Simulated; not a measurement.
**Resistivity from frozen vibrations: Ca(111) with 4 thermally displaced layers, 2x2**

Aim: the resistivity of Ca at 80 K from frozen thermal displacements between perfect leads.

Method: plane-wave DFT, PBE, PAW files; ballistic transport by layer matching (Landauer), zero bias; PAW set soft_1.

**1. Starting point**

The cell holds 40 atoms: 40 Ca. Its edges and angles: a = 7.903 Å, b = 7.903 Å, c = 32.345 Å, α = 93.5°, β = 86.5°, γ = 120.0°. It derives from Ca. Regions: lead, 24 atoms (24 Ca); scattering region, 16 atoms (16 Ca). The structure is stacked along c, and the current runs across the ab planes.

**2. With 4 displaced layers**

Each atom of 4 layers is moved at random, by amounts drawn from a normal law 0.0816 Å wide in each direction from the Debye model (230 K) at 80 K. The layers about the cell's end stay perfect and serve as the lead. Disorder leaves little or no symmetry, which makes such runs dear. Energies from -0.05 to 0.05 eV in steps of 0.05 eV are too few for the program's thermal sum, so it prints no conductance; for a metal the transmission near the Fermi level serves, at a fraction of the cost.

Contents of input.yaml:

```yaml
crystal:
  lattice:
    - [7.903191072, 0.0, 0.0]
    - [-3.951595536, 6.8443642393, 0.0]
    - [1.975797768, -1.1407273732, 32.2646424434]
  atoms:
    - { symbol: Ca, position: [0.9916666667, 0.0083333333, 0.05] }
    - { symbol: Ca, position: [0.9916666667, 0.5083333333, 0.05] }
    - { symbol: Ca, position: [0.4916666667, 0.0083333333, 0.05] }
    - { symbol: Ca, position: [0.4916666667, 0.5083333333, 0.05] }
    - { symbol: Ca, position: [0.1416666667, 0.3583333333, 0.15] }
    - { symbol: Ca, position: [0.1416666667, 0.8583333333, 0.15] }
    - { symbol: Ca, position: [0.6416666667, 0.3583333333, 0.15] }
    - { symbol: Ca, position: [0.6416666667, 0.8583333333, 0.15] }
    - { symbol: Ca, position: [0.2916666667, 0.2083333333, 0.25] }
    - { symbol: Ca, position: [0.2916666667, 0.7083333333, 0.25] }
    - { symbol: Ca, position: [0.7916666667, 0.2083333333, 0.25] }
    - { symbol: Ca, position: [0.7916666667, 0.7083333333, 0.25] }
    - { symbol: Ca, position: [0.9419074194, 0.0570281135, 0.3516199113] }
    - { symbol: Ca, position: [0.9394038345, 0.5520985045, 0.3509146334] }
    - { symbol: Ca, position: [0.4610754177, 0.0693295554, 0.3482199432] }
    - { symbol: Ca, position: [0.4248660657, 0.5509188933, 0.3501045316] }
    - { symbol: Ca, position: [0.0668782874, 0.4051992405, 0.4468485417] }
    - { symbol: Ca, position: [0.0809934803, 0.9017103002, 0.4491999374] }
    - { symbol: Ca, position: [0.6021869273, 0.4207099711, 0.4496748791] }
    - { symbol: Ca, position: [0.6016632703, 0.9005498063, 0.450889124] }
    - { symbol: Ca, position: [0.2518701972, 0.2591408869, 0.5481193625] }
    - { symbol: Ca, position: [0.2293267951, 0.7529682851, 0.5505569706] }
    - { symbol: Ca, position: [0.7300609764, 0.2557720198, 0.5495972497] }
    - { symbol: Ca, position: [0.7483816256, 0.7610427228, 0.5508988943] }
    - { symbol: Ca, position: [0.8838117178, 0.1071183367, 0.6519830197] }
    - { symbol: Ca, position: [0.8989437182, 0.5939585927, 0.6538293809] }
    - { symbol: Ca, position: [0.4101113662, 0.1177610994, 0.6506689249] }
    - { symbol: Ca, position: [0.3962912272, 0.6265450183, 0.6549583578] }
    - { symbol: Ca, position: [0.0416666667, 0.4583333333, 0.75] }
    - { symbol: Ca, position: [0.0416666667, 0.9583333333, 0.75] }
    - { symbol: Ca, position: [0.5416666667, 0.4583333333, 0.75] }
    - { symbol: Ca, position: [0.5416666667, 0.9583333333, 0.75] }
    - { symbol: Ca, position: [0.1916666667, 0.3083333333, 0.85] }
    - { symbol: Ca, position: [0.1916666667, 0.8083333333, 0.85] }
    - { symbol: Ca, position: [0.6916666667, 0.3083333333, 0.85] }
    - { symbol: Ca, position: [0.6916666667, 0.8083333333, 0.85] }
    - { symbol: Ca, position: [0.8416666667, 0.1583333333, 0.95] }
    - { symbol: Ca, position: [0.8416666667, 0.6583333333, 0.95] }
    - { symbol: Ca, position: [0.3416666667, 0.1583333333, 0.95] }
    - { symbol: Ca, position: [0.3416666667, 0.6583333333, 0.95] }
kpoints:
  mp_grid: { grid: [3, 3, 1] }
hamiltonian:
  xc: pbe
  pseudopotentials: { kind: paw, paw: { folder: soft_1 } }
scf:
  occupations: { method: fermi_dirac, width: 0.1 }
output:
  transmission: { leads: [[0, 4]], kmesh: [6, 6], e_range: [-0.05, 0.05], de: 0.05 }
  write_potential: true
  write_density: true
  volumetric_format: npy
  elf: true
```

Launch:

```sh
> dft run input.yaml --threads 4 --pin off --max-ram 15360MiB --backend cpu --events-out ev --progress --plain --runs-dir out
```

Numbers of over 12 decimals in the logs are rounded to 6 here.

What it wrote:

```text
Engine: dft, aarch64-unknown-linux-gnu
Pseudopotentials: kind: paw
Pseudopotential: Ca, paw, valence charge 10, recommended cutoff 420 eV (normal), soft_1/Ca.paw
Functional definition: PBE
  parameter kappa = 0.804
  parameter beta = 0.066725
  exchange = pbe_x(kappa = kappa, mu = beta*pi^2/3)
  correlation = pbe_c(beta = beta)
Crystal: 40 atoms, lattice volume = 1745.269 Å³
Basis set: ecut = 420 eV, 34081 PW (Γ)
Bands: 240, of which v1, the nominal top of the filled ones, is band 200 counted from 1 (199 counted from 0)
Symmetry: 1 space group operations
Space group: P1 (ITA 1), of the structure as read, at distance tolerance 1.2e-4 Å
k-points: 5 of 9 (time reversal used)
Non-local potential: Ca, projectors of the file, l = 0: 3, l = 1: 2, l = 2: 2
PAW form: soft (Blöchl's): semilocal exchange-correlation on the pseudo side does not see the compensation charge
PAW one-centre angular grid: Ca, 110 points (default); XC on 64 Gauss nodes
Initial density: superposition of atomic densities (chi_scale 0.1, normalization cell)
Initial wavefunctions: pseudopotential atomic-orbital guess
Functional: x = pbe(κ = 0.804, μ = 0.219515), c = pbe(β = 0.066725)
SCF iter   1: F=—  HF=-72674.635349 eV  |F-HF|=—  |Δ(HF+E_count)|=         —  Δρ=7.34e-3  dr2=1.83e0  ethr=3.10e-3  ⟨swp⟩=14.6  Hψ=6362  notcnv=0
preconditioner: auto → Kerker (q_TF=auto, 2.134 Å⁻¹)  [metal: Δε(μ)=0.011 eV  Ē_g=1.930 eV  σ=0.100 eV  W_gap=0.03  n_scr=292 (ndim 8)  ℏωp=8.0 eV  f_vac=0.000  D(μ)=60.06/eV (n_scr^D=466)]
SCF iter   2: F=—  HF=-72674.668739 eV  |F-HF|=—  |Δ(HF+E_count)|=   3.34e-2  Δρ=4.60e-3  dr2=6.75e-1  ethr=4.58e-4  ⟨swp⟩=1.8  Hψ=1480  notcnv=0
SCF iter   3: F=—  HF=-72674.750492 eV  |F-HF|=—  |Δ(HF+E_count)|=   8.18e-2  Δρ=1.09e-3  dr2=4.33e-2  ethr=1.69e-4  ⟨swp⟩=2.0  Hψ=1471  notcnv=0
SCF iter   4: F=—  HF=-72674.752418 eV  |F-HF|=—  |Δ(HF+E_count)|=   1.93e-3  Δρ=3.70e-4  dr2=4.62e-3  ethr=1.08e-5  ⟨swp⟩=2.0  Hψ=1419  notcnv=0
SCF iter   5: F=—  HF=-72674.752051 eV  |F-HF|=—  |Δ(HF+E_count)|=   3.68e-4  Δρ=8.16e-5  dr2=4.93e-4  ethr=1.15e-6  ⟨swp⟩=2.4  Hψ=1450  notcnv=0
SCF iter   6: F=—  HF=-72674.752031 eV  |F-HF|=—  |Δ(HF+E_count)|=   1.98e-5  Δρ=2.18e-5  dr2=2.70e-5  ethr=1.23e-7  ⟨swp⟩=2.4  Hψ=1560  notcnv=0
SCF iter   7: F=—  HF=-72674.753682 eV  |F-HF|=—  |Δ(HF+E_count)|=   1.65e-3  Δρ=5.12e-6  dr2=1.77e-6  ethr=6.76e-9  ⟨swp⟩=3.0  Hψ=1636  notcnv=0
SCF iter   8: F=—  HF=-72674.753682 eV  |F-HF|=—  |Δ(HF+E_count)|=   1.08e-7  Δρ=1.53e-6  dr2=2.50e-7  ethr=4.42e-10  ⟨swp⟩=3.2  Hψ=1736  notcnv=0
SCF iter   9: F=-72674.753682 eV  HF=-72674.753682 eV  |F-HF|=5.05e-9  |Δ(HF+E_count)|=   3.43e-8  Δρ=5.24e-7  dr2=1.35e-8  ethr=2.50e-11  ⟨swp⟩=7.8  Hψ=3353  notcnv=0
SCF 1 converged in 9 iterations: F = -72674.753682 eV  dr2 = 1.35e-8
  greatest PAW one-centre occupation: 0.996 electrons in one spin orbital (limit 2), on the Ca atom at site 16 (counted from 0), in its partial waves of l = 0
transmission: 84 of 840 steps passed
transmission: 174 of 840 steps passed
[...]
transmission: 840 of 840 steps passed
SCF converged after 9 iterations
Free energy (F): -72674.753682 eV
Harris-Foulkes:  -72674.753682 eV  (|F-HF|=5.05e-9)
Internal energy: -72672.895540 eV  (E = F + TS)
E sigma→0 (E₀):  -72673.824611 eV
Entropy (-TS):   -1.858142 eV (-46.454 meV/atom)
Fermi energy:    4.744108 eV
--- Per-component energies (eV) ---
  E_band       = -7115.615415
  E_kinetic    = 10052.692050
  E_local      = -34511.748565  (includes V_loc(G=0)·N_el)
  E_nonlocal   = 3609.036844
  E_hartree    = 11446.155408
  E_xc         = -5055.552228
  E_vxc        = -6270.277670  (∫ρ·V_xc dr)
  E_paw        = -34610.077793  (= ΣΔE_a)
  E_vpaw       = -2887.622781  (= ΣTr[D̂ρ^β])
  E_aug_tail   = -0.000208  (compensation charges beyond the density's cutoff)
  E_ewald      = -23603.401048
  E_smearing   = -1.858142  (= −TS)
  E_closure    = -0.000000  (closes the sum)
  Σ components = -72674.753682   (vs F -72674.753682, Δ=0.00e0)
--- Band table (eV; the first three rows and the last of 5) ---
  k-point 0: bands = [... 196 lower, 4.2816, 4.2844, 4.2858, 4.3086, 4.5418, 4.5468, 4.5762, 4.5788, ... 36 higher]
  k-point 1: bands = [... 196 lower, 4.7000, 4.7478, 4.7608, 4.7613, 4.7716, 4.7868, 4.7918, 4.8041, ... 36 higher]
  k-point 2: bands = [... 196 lower, 4.7014, 4.7473, 4.7593, 4.7624, 4.7743, 4.7874, 4.7939, 4.8087, ... 36 higher]
  k-point 4: bands = [... 196 lower, 4.7150, 4.7511, 4.7530, 4.7693, 4.7739, 4.7942, 4.7957, 4.9074, ... 36 higher]
--- Transmission ---
  basis      : 475 plane waves across, 42 finite elements along
  points     : 20, standing for a mesh of 6 x 6
  energies   : 3 from -0.050000 to 0.050000 eV about the Fermi level, 0.050000 eV apart; the leads are filled to 0.000000 eV, and channels, transmission and decay are at 0.000000 eV
  crystal 0  : Ca4, at the sites [0, 4], period 3.2265 Å, over 19.36 Å; its Hamiltonian steps by up to 0.7 meV
    offset         : up to 0.0000 Å between an atom of the period and one for which it stands
    channels       : 4.111111e0 a spin
    conductance    : none, the energies end too early or step too widely for 300 K: set another output.transmission.e_range or a lower de, or, where they end at an eighth of basis.ecutwfc, a higher one
    slowest decay  : 0.0057 /Å at (0.3333, 0.3333)
  junction   : crystal 0 to crystal 0, 3.23 to 32.26 Å
    transmission   : 3.830004e0 a spin
    conductance    : none, the energies end too early or step too widely for 300 K: set another output.transmission.e_range or a lower de, or, where they end at an eighth of basis.ecutwfc, a higher one
```

Run time: 20 min. Hardware: 4 threads of Arm Neoverse V1, shared host; peak memory 6.9 GiB.

Numbers from this step:

| Property | Result |
| --- | --- |
| free energy | -72674.7537 eV |
| energy at zero smearing | -72673.8246 eV |
| Fermi energy | 4.744 eV |
| cell area | 54.09 Å² |
| transmission per spin nearest the Fermi level | 3.830 |
| open channels per spin nearest the Fermi level | 4.111 |
| step of the lead's potential | 0.7 meV |

Per spin. Transmission, zone mean against energy, zero at the Fermi level:

```tsv
energy (eV)	transmission, zone mean
-0.0500	4.25
0.0000	3.83
0.0500	3.61
```

Per spin. Table of open channels, zone mean, lead by energy, zero at the Fermi level:

```tsv
energy (eV)	open channels, zone mean, lead
-0.0500	4.44
0.0000	4.11
0.0500	3.94
```

Transmission over k1 and k2. At 0.0000 eV from the Fermi level.

Ten even steps from '_' (0.00) to '@' (4.51):
```
@@%%%%%%@@__
@@%%%%%%%%@@
%%%%%%%%%%%%
@@@@%%%%%%%%
@@__@@%%%%%%
%%@@@@%%@@@@
```
Columns: k1 (b1) from -0.5 to 0.333; rows upwards: k2 (b2) from -0.5 to 0.333.

Open channels over k1 and k2. At 0.0000 eV from the Fermi level.

Values, 6 rows by 6 columns:
```
5.00 4.00 4.00 4.00 5.00 0.00
5.00 4.00 4.00 4.00 4.00 5.00
4.00 4.00 4.00 4.00 4.00 4.00
5.00 5.00 4.00 4.00 4.00 4.00
5.00 0.00 5.00 4.00 4.00 4.00
4.00 5.00 5.00 4.00 5.00 5.00
```
Columns: k1 (b1) from -0.5 to 0.333; rows upwards: k2 (b2) from -0.5 to 0.333.

Electrostatic potential energy in the cb plane at fractional x = 0.067, with atoms of Ca within 0.2 Å of it. With pseudopotentials it is smooth inside the atoms' cores, unlike the true potential.

Ten even steps from '0' (-28 eV) to '9' (8 eV), each cell a mean:
```
99999999888999863001689999999999999999998720
99999999999999850000479999999999999999998730
99999999999999850000489999999999999999999864
99999999999999863003689999999999999999999987
99999999988999886557899998888999998888999999
99999998878899998888999988778899988778899999
99999987666789999999999987777899988778899999
89999987545789999999999988778899988778899988
89999987546789998888999998888999998888999875
99999987667899987667899999889999999999999750
99999998888899863113789999999999999999998720
99999999999999740000589999999999999999998720
99999999999999730000589999999999999999999751
99999999999999851002689999999999999999999876
99999999999999875346899999999999999889999988
99999999888899988778999998888999998888999999
99999998767889999999999998888999988788999999
99999987545789999999999998888999988888999998
89999986445789999999999998888999998889999987
89999987656789998888899999889999999999999863
99999998778899987546789999999999999999998730
```
Columns run along c (16.0 Å, from fractional 0.25 to 0.75 of the cell; values clipped at the 3rd and 97th percentile), rows up along b (7.9 Å). Atoms in or near the plane, at fractional coordinates: Ca at (0.45, 0.41), Ca at (0.45, 0.90).

Valence density in the cb plane at fractional x = 0.067, with atoms of Ca within 0.2 Å of it. It is the smooth field of the valence electrons, not physical close to the nuclei.

Ten steps, logarithmic in the rise over the least value, from '0' (0.0 e/Å³) to '9' (6.1 e/Å³), each cell a mean:
```
00000000000000036887410000000000000000000269
00000000000000148998510000000000000000000258
00000000000000148998510000000000000000000135
00000000000000036886300000000000000000000012
00000000000000013442100000010000000000000000
00000000111000000110000001121000001111000000
00000001333100000000000001221000001221000000
00000002454200000000000001221000001111000001
00000002454200000000000000110000000110000024
00000001232100012332100000000000000000000147
00000000110000035775200000000000000000000269
00000000000000158997410000000000000000000268
00000000000000158998410000000000000000000147
00000000000000147886300000000000000000000023
00000000000000024553100000000000000000000000
00000000011000001210000000000000000100000000
00000001232100000000000000110000000110000000
00000002454200000000000000110000000110000000
00000002454200000000000000000000000000000012
00000002343100000111000000000000000000000136
00000001121000012443100000000000000000000258
```
Columns run along c (16.0 Å, from fractional 0.25 to 0.75 of the cell), rows up along b (7.9 Å). Atoms in or near the plane, at fractional coordinates: Ca at (0.45, 0.41), Ca at (0.45, 0.90).

ELF in the cb plane at fractional x = 0.067, with atoms of Ca within 0.2 Å of it. It is the smooth field of the valence electrons, not physical close to the nuclei.

Values, 11 rows by 16 columns, each cell a mean:
```
0.43 0.61 0.40 0.22 0.35 0.28 0.82 0.41 0.41 0.54 0.61 0.63 0.55 0.50 0.25 0.62
0.48 0.64 0.58 0.43 0.41 0.31 0.83 0.39 0.41 0.38 0.44 0.60 0.40 0.31 0.35 0.25
0.43 0.59 0.32 0.10 0.27 0.18 0.30 0.19 0.40 0.10 0.13 0.41 0.12 0.09 0.43 0.34
0.21 0.42 0.13 0.35 0.17 0.48 0.27 0.48 0.35 0.12 0.10 0.29 0.09 0.10 0.42 0.34
0.15 0.36 0.14 0.42 0.19 0.33 0.14 0.27 0.38 0.09 0.16 0.46 0.15 0.15 0.37 0.27
0.32 0.54 0.23 0.12 0.29 0.24 0.72 0.26 0.41 0.36 0.48 0.63 0.49 0.48 0.31 0.61
0.46 0.64 0.57 0.46 0.44 0.40 0.83 0.40 0.40 0.50 0.57 0.62 0.54 0.51 0.34 0.47
0.46 0.63 0.52 0.30 0.40 0.22 0.60 0.20 0.42 0.24 0.33 0.51 0.20 0.18 0.45 0.17
0.31 0.52 0.18 0.16 0.19 0.32 0.15 0.37 0.38 0.08 0.12 0.32 0.07 0.08 0.47 0.45
0.15 0.36 0.15 0.53 0.17 0.49 0.30 0.44 0.38 0.07 0.13 0.38 0.10 0.12 0.43 0.18
0.20 0.44 0.14 0.22 0.19 0.22 0.27 0.17 0.44 0.25 0.39 0.58 0.36 0.35 0.30 0.49
```
Columns run along c (16.0 Å, from fractional 0.25 to 0.75 of the cell), rows up along b (7.9 Å). Atoms in or near the plane, at fractional coordinates: Ca at (0.45, 0.41), Ca at (0.45, 0.90).

Over the solved energies the transmission per spin lies between 3.61 and 4.25, out of 4.17 channels of the lead on average (up to 4.44).

(Continued in part 2 of 2.)

[Logs are printed without paths, hosts, clocks, repeated set-up lines and the standing remarks that a program may print on its own settings, such as how far it seeks lower states.]

[Hosts, paths, dates, database ids (printed as entryN), source tags and the programs' standing remarks are cut or masked in the printed files.]
